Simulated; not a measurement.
# Simulated STM of Ag(311), part 4 of 4

Aim: Tersoff-Hamann images and vacuum spectra of Ag(311).

Plane-wave DFT, PBE, built-in PAW (the session's first sound run).

So far, work function, upper face (eV): step 2 (relaxing the slab, PBE) 4.14; step 3 (images and spectra, PBE) 4.15; step 4 (another functional: hamiltonian.xc = "r2scan") 4.09; step 5 (another functional: hamiltonian.xc = "lda") 4.57; step 6 (another functional: hamiltonian.xc = "hse06") 3.95.

**7. The same run with other settings**

This step: plane-wave DFT, PBE, built-in PAW; Tersoff-Hamann images.

A run with a changed input: it repeats the earlier run that gave the images with kpoints.mp_grid.grid from [22, 12, 1] to [6, 3, 1]; its output block differs too.

input.yaml reads:

```yaml
crystal:
  lattice:
    - [2.89206674, 0.0, 0.0]
    - [-1.44603337, 4.79595011, 0.0]
    - [0.0, 0.0, 25.6322697953]
  atoms:
    - { symbol: Ag, position: [0.81818182, 0.63636364, 0.3316132386] }
    - { symbol: Ag, position: [0.09090909, 0.18181818, 0.3797237419] }
    - { symbol: Ag, position: [0.3625257645, 0.725170967, 0.4285293806] }
    - { symbol: Ag, position: [0.6328522645, 0.2638899108, 0.4795536996] }
    - { symbol: Ag, position: [0.9024011281, 0.8012864013, 0.5276517118] }
    - { symbol: Ag, position: [0.1724749938, 0.3396534082, 0.5779316572] }
    - { symbol: Ag, position: [0.4454091961, 0.885183431, 0.628743313] }
    - { symbol: Ag, position: [0.7165818651, 0.428106918, 0.6736049596] }
kpoints:
  mp_grid: { grid: [6, 3, 1] }
hamiltonian:
  xc: pbe
scf:
  occupations: { method: fermi_dirac, width: 0.05 }
  convergence: { dr2_threshold: 1.0e-09 }
  n_extra_bands: 18
efield:
  axis: 3
  dipole_correction: true
  ramp_position: 0.97
  ramp_width: 0.06
output:
  band_densities: [{ e_range: [-0.7, 0] }, { e_range: [0, 0.7] }]
  write_potential: true
  write_density: true
  volumetric_format: npy
```

Command:

```bash
dft run input.yaml --threads 4 --pin off --max-ram 12288MiB --backend cpu --events-out ev --progress --plain --runs-dir out
```

Numbers of over 12 decimals in the logs are rounded to 6 here.

The log of the run:

```text
[...]
Crystal: 8 atoms, lattice volume = 355.525 Å³
Basis set: ecut = 420 eV, 6941 PW (Γ)
Bands: 94, of which v1, the nominal top of the filled ones, is band 76 counted from 1 (75 counted from 0)
Symmetry: 1 space group operations
[...]
k-points: 10 of 18 (time reversal used)
[...]
SCF iter   1: F=—  HF=-60722.921635 eV  |F-HF|=—  |Δ(HF+E_count)|=         —  Δρ=1.15e-3  dr2=5.24e-3  ethr=1.77e-3  p=-0.001 e·Å  D=-7.42e-4 V/Å  ΔV_dip=0.02 eV  dr2_dipole=8.98e-6  V_vac-E_F(+/−)=4.02/4.00 eV  ⟨swp⟩=6.5  Hψ=3793  notcnv=0  defer=58
[...]
SCF iter   9: F=-60722.928545 eV  HF=-60722.928545 eV  |F-HF|=5.68e-10  |Δ(HF+E_count)|=   3.97e-9  Δρ=4.40e-7  dr2=7.66e-10  ethr=1.00e-12  p=-0.001 e·Å  D=-7.61e-4 V/Å  ΔV_dip=0.02 eV  dr2_dipole=3.08e-12  V_vac-E_F(+/−)=4.06/4.04 eV  ⟨swp⟩=14.3  Hψ=3820  notcnv=0
SCF 1 converged in 9 iterations: F = -60722.928545 eV  dr2 = 7.66e-10
[...]
SCF converged after 9 iterations
Free energy (F): -60722.928545 eV
[...]
Internal energy: -60722.906462 eV  (E = F + TS)
E sigma→0 (E₀):  -60722.917503 eV
Entropy (-TS):   -0.022083 eV (-2.760 meV/atom)
Fermi energy:    4.216775 eV
Dipole field:    D = -0.000759 V/Å  (p = -0.001491 e·Å, saw-weighted, corrected)
Work function:   Φ+ = 4.0600 eV   Φ− = 4.0405 eV
[...]
--- Band table (eV; the first three rows and the last of 10) ---
  k-point 0: bands = [... 72 lower, 1.1276, 1.1408, 1.1848, 2.6622, 4.3732, 4.5690, 5.8287, 6.3919, ... 14 higher]
  k-point 1: bands = [... 72 lower, 1.2083, 1.2788, 1.2872, 1.6629, 2.6794, 3.1990, 4.1948, 4.9193, ... 14 higher]
  k-point 2: bands = [... 72 lower, 1.1640, 1.1882, 1.7064, 3.3371, 5.0213, 5.2442, 6.1118, 7.0358, ... 14 higher]
  k-point 9: bands = [... 72 lower, 3.8034, 4.2980, 4.7404, 5.1327, 5.6937, 5.7961, 6.5471, 7.3610, ... 14 higher]
--- Band densities, each state counted as filled ---
  window                                       electrons  max residual (eV)  cut levels
  e_range: [-0.7, 0]                            1.333333             1.6e-6           0
  e_range: [0, 0.7]                             1.444444             2.2e-4           0
```

Elapsed: 7.2 s, on 4 threads of Intel Xeon Platinum 8488C (Sapphire Rapids), shared host; peak memory 1.1 GiB.

| quantity | this run | earlier run | difference |
| --- | --- | --- | --- |
| work function, upper face (eV) | 4.060 | 4.154 | -0.094 |
| dipole along the normal (e·Å) | -0.001491 | -0.001321 | -1.7e-4 |
| decay constant at -0.7 V (Å⁻¹) | 1.165 | 1.175 | -0.0094 |
| corrugation at -0.7 V, setpoint from 3 Å (Å) | 0.4456 | 0.4511 | -0.0054 |
| decay constant at +0.7 V (Å⁻¹) | 0.9943 | 0.9897 | 0.0047 |
| corrugation at +0.7 V, setpoint from 3 Å (Å) | 0.5086 | 0.5213 | -0.013 |

What moves beyond 0.01 in its unit (for the dipole 0.5 % and 5e-5 e·Å, for corrugations under 0.1 Å a tenth of their size): work function, upper face (-0.0937 eV), dipole along the normal (-0.00017 e·Å) and corrugation at +0.7 V, setpoint from 3 Å (-0.0127 Å).

The change shows in the results, which are not taken further.

**8. The same run with other settings**

An input spoilt on purpose, to show how the run answers: it repeats the earlier run that gave the images with efield.axis from 3 to 1, and scf.max_iter set to 100; its output block differs too.

input.yaml: that of step 7 with these lines changed.

```diff
@@ -15,3 +15,3 @@
 kpoints:
-  mp_grid: { grid: [6, 3, 1] }
+  mp_grid: { grid: [22, 12, 1] }
 hamiltonian:
@@ -22,4 +22,5 @@
   n_extra_bands: 18
+  max_iter: 100
 efield:
-  axis: 3
+  axis: 1
   dipole_correction: true
```

The log of the run:

```text
scf.n_extra_bands = 18 over 76 filled bands (N_el = 152.0): the run solves 94 bands
Engine: dft, x86_64-unknown-linux-gnu
Pseudopotentials: kind: paw
Pseudopotential: Ag, paw, valence charge 19, recommended cutoff 420 eV (normal), Ag.paw
Functional definition: PBE
  parameter kappa = 0.804
  parameter beta = 0.066725
  exchange = pbe_x(kappa = kappa, mu = beta*pi^2/3)
  correlation = pbe_c(beta = beta)
Crystal: 8 atoms, lattice volume = 355.525 Å³
Basis set: ecut = 420 eV, 6941 PW (Γ)
Bands: 94, of which v1, the nominal top of the filled ones, is band 76 counted from 1 (75 counted from 0)
Symmetry: 1 space group operations
Space group: P1 (ITA 1), of the structure as read, at distance tolerance 7.1e-5 Å
k-points: 134 of 264 (time reversal used)
Non-local potential: Ag, projectors of the file, l = 0: 3, l = 1: 2, l = 2: 2, l = 3: 1
PAW form: soft (Blöchl's): semilocal exchange-correlation on the pseudo side does not see the compensation charge
PAW one-centre angular grid: Ag, 590 points (default); XC on 64 Gauss nodes
Initial density: superposition of atomic densities (neutral atoms: chi_scale 0, normalization atom), corrected by the library's trained network
Initial wavefunctions: pseudopotential atomic-orbital guess
Functional: x = pbe(κ = 0.804, μ = 0.219515), c = pbe(β = 0.066725)
Error: efield: ion 1 (Ag) at fractional coordinate 0.0909 along the field axis lies inside the sawtooth ramp with 2 of the planes that the density is read on at each end, [0.8700, 0.1300] — the ramp must sit in vacuum (an ion there feels the fictitious reversed slope); set or move the ramp (efield.ramp_position / ramp_width) or move the geometry
```

The job ended after 0.58 s (4 threads; peak memory 1.7 GiB).

The program refused the input before any cycle.

The program's message: “Error: efield: ion 1 (Ag) at fractional coordinate 0.0909 along the field axis lies inside the sawtooth ramp with 2 of the planes that the density is read on at each end, [0.8700, 0.1300] — the ramp m …”

The fault put into the input: the field along an axis without vacuum.

**9. What came out**

```yaml
work_function: 4.15 eV
filled_states_sample_bias_minus_0p2_v_setpoint_the_mean_density_at_3_a: corrugation 0.46 Å, highest over Ag
filled_states_sample_bias_minus_0p2_v_setpoint_the_mean_density_at_5_a: corrugation 0.24 Å, highest over Ag
filled_states_sample_bias_minus_0p7_v_setpoint_the_mean_density_at_3_a: corrugation 0.45 Å, highest over Ag
filled_states_sample_bias_minus_0p7_v_setpoint_the_mean_density_at_5_a: corrugation 0.19 Å, highest over Ag
filled_states_sample_bias_minus_1p5_v_setpoint_the_mean_density_at_3_a: corrugation 0.47 Å, highest over Ag
filled_states_sample_bias_minus_1p5_v_setpoint_the_mean_density_at_5_a: corrugation 0.19 Å, highest over Ag
empty_states_sample_bias_plus_0p2_v_setpoint_the_mean_density_at_3_a: corrugation 0.47 Å, highest over Ag
empty_states_sample_bias_plus_0p2_v_setpoint_the_mean_density_at_5_a: corrugation 0.24 Å, highest over Ag
empty_states_sample_bias_plus_0p7_v_setpoint_the_mean_density_at_3_a: corrugation 0.52 Å, highest over Ag
empty_states_sample_bias_plus_0p7_v_setpoint_the_mean_density_at_5_a: corrugation 0.18 Å, highest over Ag
empty_states_sample_bias_plus_1p5_v_setpoint_the_mean_density_at_3_a: corrugation 0.57 Å, highest over Ag
empty_states_sample_bias_plus_1p5_v_setpoint_the_mean_density_at_5_a: corrugation 0.23 Å, highest over Ag
```

In words: The bright spots lie over Ag in the filled states and over Ag in the empty states, with corrugations from 0.18 to 0.57 Å. Between 3 and 5 Å the density falls as exp(−2κz) with κ from 0.97 to 1.19 Å⁻¹, so the current drops by a factor of 7.0 to 11 per ångström. On this stepped face the corrugation is mostly the profile of the step. The Tersoff-Hamann model takes an s-wave tip and leaves out forces between tip and sample. The in-plane cell was held at the value typed in, not relaxed. Spin-orbit coupling is left out, which matters for the bands of elements this heavy.

[Logs are printed without paths, hosts, clocks, repeated set-up lines and the standing remarks that a program may print on its own settings, such as how far it seeks lower states.]

[Hosts, paths, dates, database ids (printed as entryN), source tags and the programs' standing remarks are cut or masked in the printed files.]
